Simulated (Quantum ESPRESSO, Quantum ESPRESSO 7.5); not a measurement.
# 1T-PtSSe, 1 layer, stepped through the field along the normal

Aim: how the results for 1T-PtSSe, 1 layer change with the field along the normal.

Program: Quantum ESPRESSO 7.5. Level of theory: plane-wave DFT, PBE, GBRV ultrasoft pseudopotentials (geometry by pw.x at PBE-D3(BJ), GBRV ultrasoft). Results are calculated unless marked as measured.

**1. The structure**

The cell holds 3 atoms: 1 Se, 1 Pt and 1 S. Its edges and angles: a = 3.660 Å, b = 3.660 Å, c = 19.122 Å, α = 90.0°, β = 90.0°, γ = 120.0°. It derives from PtSSe. Vacuum lies along c.

Set-up: Cell and atoms are relaxed without a field with a D3(BJ) correction and then held. Sawtooth field with dipole correction, 17 Å of vacuum in the starting cell, Fermi-Dirac smearing of 0.002 Ry; bands along a path at each field.

Members -0.05, 0.1, -0.1, 0.2, -0.2, 0.3 and -0.3 took the same steps and show in the table alone.

This sheet is a model structure: its symmetry is held, and its stability is not tested here.

**2. Relaxing cell and ions of the reference**

What the set-up leaves free in this member is relaxed.

ref.relax.in reads:

```
&control
  prefix = 'ref.relax'
  outdir = './out'
  pseudo_dir = './pseudo'
  nstep = 80
  forc_conv_thr = 0.0004
  calculation = 'vc-relax'
  etot_conv_thr = 1e-06
/
&system
  ibrav = 0
  nat = 3
  ntyp = 3
  ecutwfc = 50
  ecutrho = 250
  vdw_corr = 'grimme-d3'
  dftd3_version = 4
  occupations = 'smearing'
  smearing = 'fd'
  degauss = 0.004
/
&electrons
  conv_thr = 1e-09
  mixing_beta = 0.4
  electron_maxstep = 120
  mixing_mode = 'plain'
/
&ions
/
&cell
  cell_dofree = '2Dxy'
  press_conv_thr = 0.3
/
ATOMIC_SPECIES
  Se  78.9710  se_pbe_v1.uspp.F.UPF
  Pt  195.0840  pt_pbe_v1.4.uspp.F.UPF
  S   32.0600  s_pbe_v1.4.uspp.F.UPF
CELL_PARAMETERS angstrom
  3.66000000000000 0.00000000000000 0.00000000000000
  -1.83000000000000 3.16965297785105 0.00000000000000
  0.00000000000000 0.00000000000000 19.12240764687045
ATOMIC_POSITIONS crystal
  Se  0.666666666700 0.333333333300 0.444504696112
  Pt  0.000000000000 0.000000000000 0.508721528979
  S   0.333333333300 0.666666666700 0.555495303888
K_POINTS automatic
  12 12 1 0 0 0
```

Command:

```console
$ OMP_NUM_THREADS=1 mpirun -n 4 pw.x -nk 4 -in ref.relax.in > ref.relax.out
```

The program printed:

```text
Program PWSCF v.7.5 starts
[citation notice left out]

     Parallel version (MPI & OpenMP), running on       4 processor cores
     Number of MPI processes:                 4
     Threads/MPI process:                     1

     MPI processes distributed on     1 nodes
[...]
Current dimensions of program PWSCF are:
     Max number of different atomic species (ntypx) = 10
     Max number of k-points (npk) =  40000
     Max angular momentum in pseudopotentials (lmaxx) =  4
     Message from routine setup:
     using ibrav=0 with symmetry is DISCOURAGED, use correct ibrav instead

     K-points division:     npool     =       4
     Subspace diagonalization in iterative solution of the eigenvalue problem:
     a serial algorithm will be used

     G-vector sticks info
     --------------------
     sticks:   dense  smooth     PW     G-vecs:    dense   smooth      PW
     Sum         823     661    199               100027    71563   11531

     Using Slab Decomposition

     bravais-lattice index     =            0
     lattice parameter (alat)  =       6.9164  a.u.
     unit-cell volume          =    1497.0351 (a.u.)^3
     number of atoms/cell      =            3
     number of atomic types    =            3
     number of electrons       =        28.00
     number of Kohn-Sham states=           18
     kinetic-energy cutoff     =      50.0000  Ry
     charge density cutoff     =     250.0000  Ry
     scf convergence threshold =      1.0E-09
     mixing beta               =       0.4000
     number of iterations used =            8  plain     mixing
     energy convergence thresh.=      1.0E-06
     force convergence thresh. =      4.0E-04
     press convergence thresh. =      3.0E-01
     Exchange-correlation=  SLA  PW   PBX  PBC
                           (   1   4   3   4   0   0   0)
     nstep                     =           80

     celldm(1)=   6.916398  celldm(2)=   0.000000  celldm(3)=   0.000000
     celldm(4)=   0.000000  celldm(5)=   0.000000  celldm(6)=   0.000000

     crystal axes: (cart. coord. in units of alat)
               a(1) = (   1.000000   0.000000   0.000000 )
               a(2) = (  -0.500000   0.866025   0.000000 )
               a(3) = (   0.000000   0.000000   5.224702 )

     reciprocal axes: (cart. coord. in units 2 pi/alat)
               b(1) = (  1.000000  0.577350 -0.000000 )
               b(2) = (  0.000000  1.154701  0.000000 )
               b(3) = (  0.000000 -0.000000  0.191398 )

     PseudoPot. # 1 for Se read from file:
     ./pseudo/se_pbe_v1.uspp.F.UPF
     Pseudo is Ultrasoft + core correction, Zval =  6.0
     Generated by new atomic code, or converted to UPF format
     Using radial grid of  877 points,  6 beta functions with:
                l(1) =   0
                l(2) =   0
                l(3) =   1
                l(4) =   1
                l(5) =   2
                l(6) =   2
     Q(r) pseudized with  8 coefficients,  rinner =    1.300   1.300   1.300
                                                       1.300   1.300

     PseudoPot. # 2 for Pt read from file:
     ./pseudo/pt_pbe_v1.4.uspp.F.UPF
     Pseudo is Ultrasoft + core correction, Zval = 16.0
     Generated by new atomic code, or converted to UPF format
     Using radial grid of  985 points,  6 beta functions with:
                l(1) =   0
                l(2) =   0
                l(3) =   1
                l(4) =   1
                l(5) =   2
                l(6) =   2
     Q(r) pseudized with  8 coefficients,  rinner =    1.300   1.300   1.300
                                                       1.300   1.300

     PseudoPot. # 3 for S  read from file:
     ./pseudo/s_pbe_v1.4.uspp.F.UPF
     Pseudo is Ultrasoft + core correction, Zval =  6.0
     Generated by new atomic code, or converted to UPF format
     Using radial grid of  907 points,  6 beta functions with:
                l(1) =   0
                l(2) =   0
                l(3) =   1
                l(4) =   1
                l(5) =   2
                l(6) =   2
     Q(r) pseudized with  8 coefficients,  rinner =    1.300   1.300   1.300
                                                       1.300   1.300

     atomic species   valence    mass     pseudopotential
     Se                6.00    78.97100     Se( 1.00)
     Pt               16.00   195.08400     Pt( 1.00)
     S                 6.00    32.06000     S ( 1.00)

      6 Sym. Ops. (no inversion) found

   Cartesian axes

     site n.     atom                  positions (alat units)
         1        Se     tau(   1) = (   0.5000000   0.2886751   2.3224044  )
         2        Pt     tau(   2) = (   0.0000000   0.0000000   2.6579182  )
         3        S      tau(   3) = (  -0.0000000   0.5773503   2.9022972  )

     --------------------------------------------
     DFT-D3 Dispersion Correction (3-body terms):
     --------------------------------------------
       Reference C6 values for interpolation:

         atom   Coordination number   C6
         S          0.000           268.01
         S          0.995           261.99
         S          1.990           251.62
         Se         0.000           427.35
         Se         0.990           427.57
         Se         1.981           421.05
         Pt         0.000           782.29
         Pt         1.919           692.72
         Pt         6.667           673.75

       Values used:

         atom   Coordination number  R0_AB[au]  C6      C8
         Se         4.037            3.332    421.05  29958.36
         Pt         6.179            3.168    673.75  70061.90
         S          3.929            3.128    251.62  12327.25

         Molecular C6 ( Ry / a.u.^6 ) =      3880.79

     number of k points=    19  Fermi-Dirac smearing, width (Ry)=  0.0040
                       cart. coord. in units 2pi/alat
        k(    1) = (   0.0000000   0.0000000   0.0000000), wk =   0.0138889
        k(    2) = (   0.0000000   0.0962250   0.0000000), wk =   0.0833333
        k(    3) = (   0.0000000   0.1924501   0.0000000), wk =   0.0833333
        k(    4) = (   0.0000000   0.2886751   0.0000000), wk =   0.0833333
        k(    5) = (   0.0000000   0.3849002   0.0000000), wk =   0.0833333
        k(    6) = (   0.0000000   0.4811252   0.0000000), wk =   0.0833333
        k(    7) = (   0.0000000  -0.5773503   0.0000000), wk =   0.0416667
        k(    8) = (   0.0833333   0.1443376   0.0000000), wk =   0.0833333
        k(    9) = (   0.0833333   0.2405626   0.0000000), wk =   0.1666667
        k(   10) = (   0.0833333   0.3367877   0.0000000), wk =   0.1666667
[...]
per-process dynamical memory:    97.5 Mb

     Self-consistent Calculation

     iteration #  1     ecut=    50.00 Ry     beta= 0.40
     Davidson diagonalization with overlap
     ethr =  1.00E-06,  avg # of iterations = 13.4

     negative rho (up, down):  1.717E-01 0.000E+00

     total cpu time spent up to now is       95.5 secs

     total energy              =    -278.53230595 Ry
     estimated scf accuracy    <       0.00339693 Ry

[...]
iteration # 10     ecut=    50.00 Ry     beta= 0.40
[...]
negative rho (up, down):  1.716E-01 0.000E+00

[...]
End of self-consistent calculation

[...]
the Fermi energy is    -1.0878 ev

!    total energy              =    -278.53341588 Ry
     estimated scf accuracy    <          5.8E-10 Ry
     smearing contrib. (-TS)   =      -0.00000006 Ry
     internal energy E=F+TS    =    -278.53341582 Ry

     The total energy is F=E-TS. E is the sum of the following terms:
     one-electron contribution =   -1025.37604864 Ry
     hartree contribution      =     515.60976469 Ry
     xc contribution           =     -95.00738081 Ry
     ewald contribution        =     326.30141801 Ry
     DFT-D3 Dispersion         =      -0.06116908 Ry

     convergence has been achieved in  10 iterations

     negative rho (up, down):  1.716E-01 0.000E+00

     Forces acting on atoms (cartesian axes, Ry/au):

     atom    1 type  1   force =     0.00000000    0.00000000   -0.02723269
     atom    2 type  2   force =     0.00000000    0.00000000    0.00135455
     atom    3 type  3   force =     0.00000000    0.00000000    0.02587814

     Total force =     0.037592     Total SCF correction =     0.000061

     Computing stress (Cartesian axis) and pressure

     negative rho (up, down):  1.716E-01 0.000E+00
          total   stress  (Ry/bohr**3)                   (kbar)     P=        2.81
  -0.00000930  -0.00000000   0.00000000           -1.37       -0.00        0.00
  -0.00000000  -0.00000930   0.00000000           -0.00       -1.37        0.00
  -0.00000000  -0.00000000   0.00007596           -0.00       -0.00       11.17

     Energy error            =      1.3E-02 Ry
     Gradient error          =      2.7E-02 Ry/Bohr
     Cell gradient error     =      1.4E+00 kbar

     number of scf cycles    =   3
     number of bfgs steps    =   2

     enthalpy           old  =    -278.5201172749 Ry
     enthalpy           new  =    -278.5334158778 Ry

     CASE: enthalpy          _new < enthalpy          _old

     new trust radius        =       0.0733744206 bohr
     new conv_thr            =       0.0000000007 Ry

     new unit-cell volume =   1539.26766 a.u.^3 (   228.09593 Ang^3 )
     density =      2.22852 g/cm^3

CELL_PARAMETERS (angstrom)
   3.711266749  -0.000000000   0.000000000
  -1.855633375   3.214051285   0.000000000
   0.000000000   0.000000000  19.122407647

ATOMIC_POSITIONS (crystal)
Se               0.6666666667        0.3333333333        0.4384827210
Pt               0.0000000000        0.0000000000        0.5047162708
S                0.3333333333        0.6666666667        0.5655225372

[...]
NEW-OLD atomic charge density approx. for the potential
     New effective cutoffs (rho, wfc):  249.17   49.94

     negative rho (up, down):  1.731E-01 0.000E+00

     total cpu time spent up to now is      128.0 secs

     per-process dynamical memory:    97.5 Mb

[...]
!    total energy              =    -278.53557891 Ry
[...]
Total force =     0.015473     Total SCF correction =     0.000050
[...]
number of bfgs steps    =   3
[...]
new trust radius        =       0.0326957837 bohr
[...]
!    total energy              =    -278.53624577 Ry
[...]
Total force =     0.007562     Total SCF correction =     0.000012
[...]
number of bfgs steps    =   4
[...]
new trust radius        =       0.0359653620 bohr
[...]
!    total energy              =    -278.53703341 Ry
[...]
Total force =     0.003325     Total SCF correction =     0.000016
[...]
number of bfgs steps    =   5
[...]
new trust radius        =       0.0539480430 bohr
[...]
!    total energy              =    -278.53807576 Ry
[...]
Total force =     0.009233     Total SCF correction =     0.000030
[...]
number of bfgs steps    =   6
[...]
new trust radius        =       0.0716483734 bohr
[...]
!    total energy              =    -278.53882840 Ry
[...]
Total force =     0.011628     Total SCF correction =     0.000037
[...]
number of bfgs steps    =   7
[...]
new trust radius        =       0.0253508615 bohr
[...]
!    total energy              =    -278.53903240 Ry
[...]
Total force =     0.007069     Total SCF correction =     0.000020
[...]
number of bfgs steps    =   8
[...]
new trust radius        =       0.0107456984 bohr
[...]
!    total energy              =    -278.53909218 Ry
[...]
Total force =     0.001652     Total SCF correction =     0.000063
[...]
number of bfgs steps    =   9
[...]
new trust radius        =       0.0031786045 bohr
[...]
Self-consistent Calculation

     iteration #  1     ecut=    50.00 Ry     beta= 0.40
     Davidson diagonalization with overlap
     ethr =  1.00E-06,  avg # of iterations =  3.2

     Threshold (ethr) on eigenvalues was too large:
     Diagonalizing with lowered threshold

     Davidson diagonalization with overlap
     ethr =  6.13E-09,  avg # of iterations =  4.3

     negative rho (up, down):  1.723E-01 0.000E+00

     total cpu time spent up to now is      369.8 secs

     total energy              =    -278.53909496 Ry
     estimated scf accuracy    <       0.00000169 Ry

[...]
iteration #  8     ecut=    50.00 Ry     beta= 0.40
[...]
negative rho (up, down):  1.723E-01 0.000E+00

[...]
End of self-consistent calculation

          k = 0.0000 0.0000 0.0000 (  8967 PWs)   bands (ev):

   -54.5189 -54.5189 -54.4600 -15.8074 -13.7760  -7.0419  -7.0419  -6.9215
    -4.6049  -4.6049  -2.9256  -2.3163  -1.8181  -1.8181   1.3890   1.3890
     3.0620   3.7989

          k =-0.0000 0.0973 0.0000 (  8975 PWs)   bands (ev):

   -54.5200 -54.5192 -54.4598 -15.7261 -13.7844  -7.0654  -6.9923  -6.8274
    -4.7214  -4.6667  -3.1382  -2.3043  -1.7965  -1.7484   0.9168   1.2712
     3.2571   3.9336

          k =-0.0000 0.1945 0.0000 (  8919 PWs)   bands (ev):

   -54.5230 -54.5199 -54.4594 -15.4928 -13.8083  -7.0712  -6.8608  -6.5989
    -5.1307  -4.7917  -3.5968  -2.1494  -1.8252  -1.7215   0.1147   1.0535
     3.6965   4.2470

          k =-0.0000 0.2918 0.0000 (  8917 PWs)   bands (ev):

   -54.5271 -54.5210 -54.4588 -15.1425 -13.8412  -7.0357  -6.7022  -6.3549
    -5.7179  -4.8475  -3.8773  -2.3195  -2.0659  -1.9073  -0.1557   0.9515
     4.0984   4.3891

          k =-0.0000 0.3890 0.0000 (  8922 PWs)   bands (ev):

   -54.5313 -54.5220 -54.4582 -14.7470 -13.8690  -7.2379  -6.5926  -6.4126
    -5.6468  -4.7101  -3.9577  -3.0434  -2.5375  -2.2374   0.2328   0.9980
     3.6272   4.9808

          k =-0.0000 0.4863 0.0000 (  8938 PWs)   bands (ev):

   -54.5343 -54.5228 -54.4578 -14.4293 -13.8698  -7.7537  -6.5562  -6.1331
    -5.4166  -4.3533  -3.8827  -3.6866  -3.1219  -2.7189   0.6964   1.0847
     3.3723   4.9260

[...]
4.0489   4.5217
[key lines of the parts left out:]
total energy              =    -278.53909545 Ry
the Fermi energy is    -0.8976 ev
convergence has been achieved in   8 iterations
```

Run time: 8 min. Hardware: 4 MPI ranks of Arm Neoverse N1, shared host; peak memory 0.79 GiB; 32 min of CPU time.

Relaxation path:

```
step  energy less that of the first step (eV)  largest force (eV/Å)  volume (Å³)
   1                                   0.0000                3.5380       221.84
   2                                  -0.3610                2.0581       224.93
   3                                  -0.5419                0.7002       227.57
   4                                  -0.5714                0.3238       228.10
   5                                  -0.5804                0.1392       227.48
   6                                  -0.5911                0.0695       225.98
   7                                  -0.6053                0.1938       222.87
   8                                  -0.6156                0.2337       218.77
   9                                  -0.6183                0.1312       217.33
  10                                  -0.6191                0.0345       217.02
  11                                  -0.6192                0.0066       217.16
  12                                  -0.6192                0.0012       217.20
  13                                  -0.6188                0.0011       217.20
```

```
cell as run  before  after  change
      a (Å)   3.660  3.622  -1.1 %
      b (Å)   3.660  3.622  -1.1 %
```

The atoms that moved most (Å, along periodic axes as changes of fractional coordinates times the final cell, across vacuum about the mean position):

```
atom     dx     dy      dz  length
  S3  0.000  0.000   0.256   0.256
 Se1  0.000  0.000  -0.190   0.190
 Pt2  0.000  0.000  -0.066   0.066
```

The relaxed structure:

```xyz
3
Lattice="3.6215 0.0000 0.0000 -1.8108 3.1363 0.0000 0.0000 0.0000 19.1224" Properties=species:S:1:pos:R:3
Se    1.8108    1.0454    8.3099
Pt    0.0000    0.0000    9.6618
S     0.0000    2.0909   10.8787
```

 The last row is no step: it is a fresh SCF in the final cell with a new plane-wave basis, +0 meV from the row before.

Read from the output:

```
free energy  : -3789.7171 eV
Fermi energy : -0.9033 eV
```

[end of part 1 of 4]

[Logs are printed without paths, hosts, clocks, repeated set-up lines and the standing remarks that a program may print on its own settings, such as how far it seeks lower states.]

[Hosts, paths, dates, database ids (printed as entryN), source tags and the programs' standing remarks are cut or masked in the printed files.]

[Maps of the electrostatic potential energy from the unnamed code leave out the sawtooth potential of an applied field or a dipole correction, so their vacuum need not be flat; planar profiles and work functions include it.]
